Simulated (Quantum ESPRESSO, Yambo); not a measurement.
Two runs on InS (GaSe-type monolayer).

The cell holds 4 atoms: 2 In and 2 S. Cell: a = 3.924 Å, b = 3.924 Å, c = 19.000 Å, α = 90.0°, β = 90.0°, γ = 120.0°. Vacuum lies along c.

```
In S
1.0
     3.92395    0.00000    0.00000
    -1.96198    3.39824    0.00000
     0.00000    0.00000   19.00000
In S
2 2
Direct
  0.33333 0.66667 0.57436
  0.33333 0.66667 0.42564
  0.66667 0.33333 0.63623
  0.66667 0.33333 0.36377
```

The structure was relaxed with PBE. The runs that relaxed it are not among those shown.

The first (Yambo, G0W0 on PBE, norm-conserving files, 6×6×1 mesh, 183 bands, screening to 108.8 eV, Godby-Needs plasmon pole) moved the gap on the mesh from 1.65 eV to 3.20 eV.

**Question.** What gap does the second give (Yambo, one-shot Hartree-Fock on PBE, norm-conserving files, 6×6×1 mesh, 183 bands, static)?

7.34 eV, that is +4.14 eV from the first. Without screening, exchange opens the gap far too much.

The many-body steps are scalar-relativistic: spin-orbit coupling is not in them.

Measured cost of this study's runs, whether or not they are used above (InS, 4 atoms, cutoff 80 Ry), all on 8 MPI ranks of AMD EPYC 7B13 (Zen 3), shared host:

| program | run | level | k-mesh | bands | screening cutoff | frequencies | wall time |
| --- | --- | --- | --- | --- | --- | --- | --- |
| Quantum ESPRESSO's pw.x | SCF | PBE | 9×9×1 | – | – | – | 26 s |
| Quantum ESPRESSO's pw.x | states at fixed density | PBE | 6×6×1 | 363 | – | – | 75 s |

Each time is that of one step. Some steps read the files of earlier runs, which need not all be listed here.

[Paths, hosts, dates, memory and timing lines, banners, echoed tables and standing remarks are left out of the program output.]

[Logs are printed without paths, hosts, clocks, repeated set-up lines and the standing remarks that a program may print on its own settings, such as how far it seeks lower states.]

[Runs of the session that timed out or met a known fault of the program may be left out.]

[Hosts, paths, dates, database ids (printed as entryN), source tags and the programs' standing remarks are cut or masked in the printed files.]

[This study's Quantum ESPRESSO runs used version 7.5.]
